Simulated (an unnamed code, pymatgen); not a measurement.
# Powder indexing, worked

A single-phase powder gives the lines below with neutrons of λ = 2.0775 Å. It contains Zr and K. Its calculated density is 3.44 g/cm³.

The pattern is calculated, not measured: kinematic powder neutron diffraction, constant wavelength, bound coherent scattering lengths of natural elements, Lorentz factor 1/(sin² θ cos θ), nuclear scattering alone (pymatgen; no thermal factor). Listed are lines of intensity 0.1 or more between 0° and 80°.

```csv
2θ (°),I
17.170,14.8
34.742,37.0
43.566,24.2
47.156,100.0
53.209,1.8
56.886,31.1
71.127,53.3
73.326,11.0
79.995,29.9
```

Q: What are the crystal system, the lattice parameters and the possible space groups?

A cell with hexagonal axes accounts for every line: 1/d² = 4(h² + hk + k²)/(3a²) + l²/c². Least squares over the listed lines gives 4/(3a²) = 0.127628 and 1/c² = 0.020652 Å⁻².

```
2θ (°)  1/d² obs  hkl  1/d² calc
17.170   0.02065  001    0.02065
34.742   0.08261  002    0.08261
43.566   0.12763  100    0.12763
47.156   0.14828  101    0.14828
53.209   0.18587  003    0.18587
56.886   0.21024  102    0.21024
71.127   0.31350  103    0.31350
73.326   0.33043  004    0.33043
79.995   0.38288  110    0.38289
```

Cell: a = 3.2322 Å, c = 6.9585 Å; volume 63.0 Å³.

In the true structure no condition holds for general hkl: the lattice is primitive. The space group sets no further condition on zones or rows. Absences alone leave P3, P-3, P312, P321, P3m1, P31m, P-31m, P-3m1, P6, P-6, P6/m, P622, P6mm, P-6m2, P-62m and P6/mmm; intensities must choose among them.

The cell's mass is ρV/1.6605 = 130 u, which 1 × KZr (130.32 u each) matches.

The structure behind the pattern is KZr in P-6m2 (no. 187):

| site | atom | x | y | z |
| --- | --- | --- | --- | --- |
| 1e | Zr | 2/3 | 1/3 | 0 |
| 1b | K | 0 | 0 | 1/2 |

A made-up structure: cell and coordinates come from a PBE relaxation of a made-up starting structure.

Run times and hardware (KZr), all on 4 threads of Arm Neoverse V2, shared host:

| program | run | level | atoms | k-mesh | cutoff | wall time |
| --- | --- | --- | --- | --- | --- | --- |
| pymatgen | neutron powder pattern | – | – | – | – | 1.2 s |
| unnamed code | cell relaxation | PBE | 2 | 8×8×4 | 420 eV | 6.6 s |

[Logs are printed without paths, hosts, clocks, repeated set-up lines and the standing remarks that a program may print on its own settings, such as how far it seeks lower states.]

[A formula made up here can match a known compound.]
